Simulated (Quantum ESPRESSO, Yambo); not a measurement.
# Quasiparticle gap of Ti2CO2 (MXene monolayer) in Yambo, part 3 of 3

Wanted: ground state, empty states, screening and self-energy for Ti2CO2 (MXene monolayer).

Quantum ESPRESSO 7.5 and Yambo 5.3.0; PBE and many-body steps on it, plane waves. Known limits of the many-body steps: not at the basis limit.

So far. Step 3 (Bands along the symmetry lines): The gap is 0.345 eV, as in the run before at this level. Step 4 (Empty states on the mesh, 6×6×1 mesh, 60 bands): On this mesh the gap is 0.345 eV.

## 6. Screening and self-energy, 6×6×1 mesh, 60 bands, screening to 88.4 eV

Now the one-shot GW correction: screening in the RPA, then the self-energy of the levels asked for.

This step: G0W0 on PBE, plane waves, norm-conserving pseudopotentials.

Contents of gw1.in:

```
HF_and_locXC
gw0
dyson
ppa
em1d
rim_cut
rim_w
RandQpts= 3000000
RandGvec= 100 RL
CUTGeo= "slab z"
RandGvecW= 9 RL
EXXRLvcs= 76 Ry
VXCRLvcs= 304 Ry
Chimod= "HARTREE"
% BndsRnXp
 1 | 60 |
%
NGsBlkXp= 6.5 Ry
% LongDrXp
 1 | 1 | 0 |
%
% GbndRnge
 1 | 60 |
%
DysSolver= "n"
ExtendOut
PPAPntXp= 27.21138 eV
% QPkrange
 1 | 1 | 19 | 22 |
 4 | 4 | 19 | 22 |
%
```

The run is started by

```
$ OMP_NUM_THREADS=2 mpirun -n 4 yambo -F gw1.in -J gw1 -C gw1 > gw1.log
```

The program printed:

```text
 Yambo, version 5.3.0

 [02] CORE Variables Setup
 =========================

  [... cell, symmetries and grids as in the set-up ...]

  [02.05] Energies & Occupations
  ==============================

  [X] === General ===
  [X] Electronic Temperature                        :  0.000000  0.000000 [eV K]
  [X] Bosonic    Temperature                        :  0.000000  0.000000 [eV K]
  [X] Finite Temperature mode                       : no
  [X] El. density                                   :  0.27965E+24 [cm-3]
  [X] Fermi Level                                   :  0.788689 [eV]

  [X] === Gaps and Widths ===
  [X] Conduction Band Min                           :  0.344770 [eV]
  [X] Valence Band Max                              :  0.000000 [eV]
  [X] Filled Bands                                  :  20
  [X] Empty Bands                                   :   21   60
  [X] Direct Gap                                    :  0.649932 [eV]
  [X] Direct Gap localized at k                     :  1
  [X] Indirect Gap                                  :  0.344770 [eV]
  [X] Indirect Gap between kpts                     :   1   4
  [X] Last valence band width                       :  2.814646 [eV]
  [X] 1st conduction band width                     :  0.804880 [eV]

 [03] Transferred momenta grid and indexing
 ==========================================

 IBZ Q-points                                      :   7
 BZ  Q-points                                      :   36

 K/Q-points units:
 rlu = crystal or reduced units; cc = cartesian coordinates; iku = interal k-units

 Q [1]          [rlu]:  0.000000  0.000000  0.000000
 Q [2]          [rlu]: -0.32620E-17  0.16667       0.0000
 Q [3]          [rlu]: -0.65239E-17  0.33333       0.0000
 Q [4]          [rlu]:  0.97859E-17 -0.50000       0.0000
 Q [5]          [rlu]:  0.166667  0.166667  0.000000
 Q [6]          [rlu]:  0.166667  0.333333  0.000000
 Q [7]          [rlu]:  0.333333  0.333333  0.000000

 [04] Coloumb potential Random Integration (RIM)
 ===============================================

 Performing RIM of v_slab

  [04.01] RIM initialization
  ==========================

  * Diagonal components only detected *

  8 x (sBL volume)        :  0.057107 [a.u.]
  sBZ random points       :  3000000
  Points outside the sBZ  :  24000829
  RL volume               :  0.256982 [a.u.]
  Integrated volume       :  0.256974 [a.u.]

  [04.02] RIM integrals
  =====================

  Gamma point sphere radius             :  0.049601 [a.u.]
  Points outside the sphere             :  2398884
  [Int_sBZ(q=0) 1/q^2]*(Vol_sBZ)^(-1/3) =:  7.639465
                                 should be <:  7.795600

  Summary of Coulomb integrals for non-metallic bands |Q|[au] RIM/Bare

  Q [1] 0.100000E-4 0.979971 * Q [2] 0.211242 1.100273
  Q [5] 0.365882 1.045543 * Q [3] 0.422485 1.035005
  Q [6] 0.558895 1.020202 * Q [4] 0.633727 1.015724
  Q [7] 0.731765 1.011669
  Non-periodic chartesian directions : none
  Optical renormalization            :  34.01507 [au]
  Polarizability dimension           : length

 [05] Coloumb potential CutOffslab
 =================================

 Cut directionsZ
 Slab Cutoff:Z
 Symmetry test passed : yes

 [06] Dipoles
 ============

  [06.01] Setup: observables and procedures
  =========================================

  [WARNING] [x,Vnl] slows the Dipoles computation. To neglect it rename the ns.kb_pp file

 [07] Dynamic Dielectric Matrix (PPA)
 ====================================

 [WR./gw1//ndb.pp]---------------------------------------------------------------
  Brillouin Zone Q/K grids (IBZ/BZ)                :    7   36    7   36
  RL vectors                                       :  13559 [WF]
  Coulomb cutoff potential                         : slab z
  Electronic Temperature                           :  0.000000 [K]
  Bosonic    Temperature                           :  0.000000 [K]
  PPA    diel. fun.  energies                      : Perdew, Burke & Ernzerhof(X)+Perdew, Burke & Ernzerhof(C)
  wavefunctions                                    : Perdew, Burke & Ernzerhof(X)+Perdew, Burke & Ernzerhof(C)
  Global Gauge                                     : length
  X matrix size                                    :  243
  X band range                                     :    1   60
  X e/h energy range                               : -1.000000 -1.000000 [eV]
  X Time ordering                                  : R
  X Hxc Kernel                                     : HARTREE
  X Drude frequency                                :  0.000000  0.000000
  X poles                                          :  100.0000 [o/o]
  RL vectors in the sum                            :  13559
  [r,Vnl] included                                 : yes
  Field direction                                  :  0.707107E-5  0.707107E-5   0.00000
  BZ energy Double Grid                            : no
  BZ energy DbGd points                            : 0
  BZ Q point size factor                           : -1.000000
  X Optical Averaged directions                    : none

 [08] Local Exchange-Correlation + Non-Local Fock
 ================================================

 [VXC] Plane waves :   86337
 [EXS] Plane waves :  10745

 QP @ state[ 1 ] K range:  1  1
 QP @ state[ 1 ] b range:  19  22
 QP @ state[ 2 ] K range:   4   4
 QP @ state[ 2 ] b range:  19  22

 [xc] Functional : Perdew, Burke & Ernzerhof(X)+Perdew, Burke & Ernzerhof(C)
 [xc] LIBXC used to calculate xc functional
  PP Number of Atomic Species                      :  3
  NLCC RL compoments                               :   86337
  PP Number of Atomic Species                      :  3
  NLCC RL compoments                               :   86337

 [xc] E_xc :  -23.30732 [Ha]
      E_xc :  -46.61464 [Ry]

  Local XC kind (lXC) : Perdew, Burke & Ernzerhof(X)+Perdew, Burke & Ernzerhof(C)
  Non-Local XC kind (nlXC) : Hartree-Fock

  Corrections @ K [1] :  [eV]
 <19|nlXC|19> = -18.55530 -0.20180E-16 <19|lXC|19> = -17.48495  0.18882E-15
 <20|nlXC|20> = -18.55534  0.11090E-16 <20|lXC|20> = -17.48503  0.000000
 <21|nlXC|21> = -12.65443  0.38207E-17 <21|lXC|21> = -19.72613 -0.18882E-15
 <22|nlXC|22> = -12.65447 -0.28988E-17 <22|lXC|22> = -19.72619  0.000000

  Corrections @ K [4] :  [eV]
 <19|nlXC|19> = -19.73178  0.71508E-17 <19|lXC|19> = -16.90717 -0.19472E-15
 <20|nlXC|20> = -18.51090 -0.41957E-17 <20|lXC|20> = -16.60109 -0.18882E-15
 <21|nlXC|21> = -13.13931 -0.43228E-17 <21|lXC|21> = -18.76934 -0.47204E-15
 <22|nlXC|22> = -12.21161  0.43390E-18 <22|lXC|22> = -20.23537 -0.47204E-16

 [09] Dyson equation: Newton solver
 ==================================

  [09.01] RIM-W interpolation
  ===========================

  [WARNING] RIM-W works only for 2D semiconductors with slab cutoff
  Found compatible q grid: 2D
  q_min[ 1 ]:  0.16667      0.27458E-11   0.0000     [rlu]
   0.166667  0.083333  0.000000 [iku]
  q_min[ 2 ]:  0.32620E-17  0.16667       0.0000     [rlu]
   0.32620E-17  0.16667       0.0000     [iku]
  G-vectors :   9
  G-vectors loaded:   65
  Number of interpolated frequencies:  2

  Evaluating coefficients q = 0
  Evaluating coefficients q = 0

  [09.02] RIM-W integrals
  =======================

  8 x (sBL volume)        :  0.057107 [a.u.]
  sBZ random points       :  3000000
  Points outside the sBZ  :  24000829
  RL volume               :  0.256982 [a.u.]
  Integrated volume       :  0.256974 [a.u.]

  [09.03] RIM integrals
  =====================

  Comparison between head Wc = W - v averages: < Wc > [au] RIM-W/RIM

   < -Wc [Q = 1] > 0.568932E-1 0.248099E-3 * < -Wc [Q = 2] > 0.004526 0.004297
   < -Wc [Q = 3] > 0.735718E-3 0.719813E-3 * < -Wc [Q = 4] > 0.245400E-3 0.242881E-3
   < -Wc [Q = 5] > 0.001080 0.001050 * < -Wc [Q = 6] > 0.346948E-3 0.342938E-3
   < -Wc [Q = 7] > 0.161960E-3 0.160758E-3

  Comparison between head Wc = W - v averages: < Wc > [au] RIM-W/RIM

   < -Wc [G = 1,G`=0] > 0.568932E-1 0.248099E-3 * < -Wc [G = 2,G`=0] >-0.003513 0.000000
   < -Wc [G = 3,G`=0] >-0.003513 0.000000 * < -Wc [G = 4,G`=0] > 0.134801E-3  0.00000
   < -Wc [G = 5,G`=0] > 0.134822E-3  0.00000 * < -Wc [G = 6,G`=0] > 0.163746E-3  0.00000
   < -Wc [G = 7,G`=0] > 0.163736E-3  0.00000 * < -Wc [G = 8,G`=0] >-0.568497E-4  0.00000
   < -Wc [G = 9,G`=0] >-0.568523E-4  0.00000

 [10] G0W0 (W PPA)
 =================

 [  GW  ] Bands range     :    1   60
 [GW/PPA] G damping       :  0.100000 [eV]

 QP @ state[ 1 ] K range:  1  1
 QP @ state[ 1 ] b range:  19  22
 QP @ state[ 2 ] K range:   4   4
 QP @ state[ 2 ] b range:  19  22

  Sc/G bands                                       :    1   60
  Sc/G damping                                     :  0.100000 ev
  Sc bands terminator                              : no
  Sx RL components                                 :  10745

  QP @ state[ 1 ] K range                          :  1  1
  QP @ state[ 1 ] b range                          :  19  22
  QP @ state[ 2 ] K range                          :   4   4
  QP @ state[ 2 ] b range                          :  19  22
  GF energies kind                                 : Perdew, Burke & Ernzerhof(X)+Perdew, Burke & Ernzerhof(C)
  GF WF`s kind                                     : Perdew, Burke & Ernzerhof(X)+Perdew, Burke & Ernzerhof(C)
  Xs energies kind                                 : Perdew, Burke & Ernzerhof(X)+Perdew, Burke & Ernzerhof(C)
  Xs WF`s kind                                     : Perdew, Burke & Ernzerhof(X)+Perdew, Burke & Ernzerhof(C)

 [14] Game Over & Game summary
```

This step gave:

| Quantity | Value |
| --- | --- |
| G0W0 gap on the points computed | 0.8638 eV |
| starting gap on the mesh | 0.3448 eV |
| k of the valence top | 0, 0, 0 |
| k of the conduction bottom | 0, -0.5, 0 |
| least direct G0W0 gap on the computed points | 1.357 eV |
| Z at the valence top | 0.6576 |
| Z at the conduction bottom | 0.6414 |

The gap on the mesh goes from 0.34 eV to 0.86 eV, a correction of +0.52 eV.

Limits: finite bands, cutoff and mesh. v1 is the top filled band, c1 the lowest empty one. Levels before and after the correction, in eV, zero at the valence-band top of each column:

```tsv
	conduction bottom	valence top
Kohn-Sham	0.34	0.00
G0W0	0.86	0.00
```

```tsv
	level	energy (eV)
Kohn-Sham	Γ v2-v1	0.000
Kohn-Sham	Γ c1-c2	0.650
Kohn-Sham	(0 -0.5 0) v2	-1.869
Kohn-Sham	(0 -0.5 0) v1	-1.533
Kohn-Sham	(0 -0.5 0) c1	0.345
Kohn-Sham	(0 -0.5 0) c2	1.591
G0W0	Γ v2-v1	0.000
G0W0	Γ c1-c2	1.357
G0W0	(0 -0.5 0) v2	-2.142
G0W0	(0 -0.5 0) v1	-1.676
G0W0	(0 -0.5 0) c1	0.864
G0W0	(0 -0.5 0) c2	2.334
```

## 7. Where the time went

Times are wall times on the hardware named with each run, good to a factor of about two.

```tsv
step	time	memory (GiB)
ground state	20 s	0.94
bands along the symmetry lines	4.5 s	0.76
empty states on the mesh	3.7 s	0.64
```

## 8. What came out

* PBE gap: 0.34 eV, indirect
* G0W0 gap on the mesh: 0.86 eV
* GW settings: 6×6×1 mesh, 60 bands, screening to 88.4 eV, Godby-Needs plasmon pole
* known limits: not at the basis limit

In words: G0W0 moves the gap on the mesh from 0.34 eV to 0.86 eV (+0.52 eV), with Z of 0.66 and 0.64 at the edges. Only 2 of the mesh's irreducible points were corrected, so a valley elsewhere could overtake. The dearest step here is «screening and self-energy». Bands and cutoff are finite, so the gap is not at the basis limit. The miss can reach some tenths of an eV and take either sign; the mesh is an error of its own. In the G0W0 run levels were corrected at 2 k points alone, so a gap called «on the mesh» is the least over those, and an edge elsewhere would be missed.

[Paths, hosts, dates, memory and timing lines, banners, echoed tables and standing remarks are left out of the program output.]

[Logs are printed without paths, hosts, clocks, repeated set-up lines and the standing remarks that a program may print on its own settings, such as how far it seeks lower states.]

[Runs of the session that timed out or met a known fault of the program may be left out.]

[Hosts, paths, dates, database ids (printed as entryN), source tags and the programs' standing remarks are cut or masked in the printed files.]
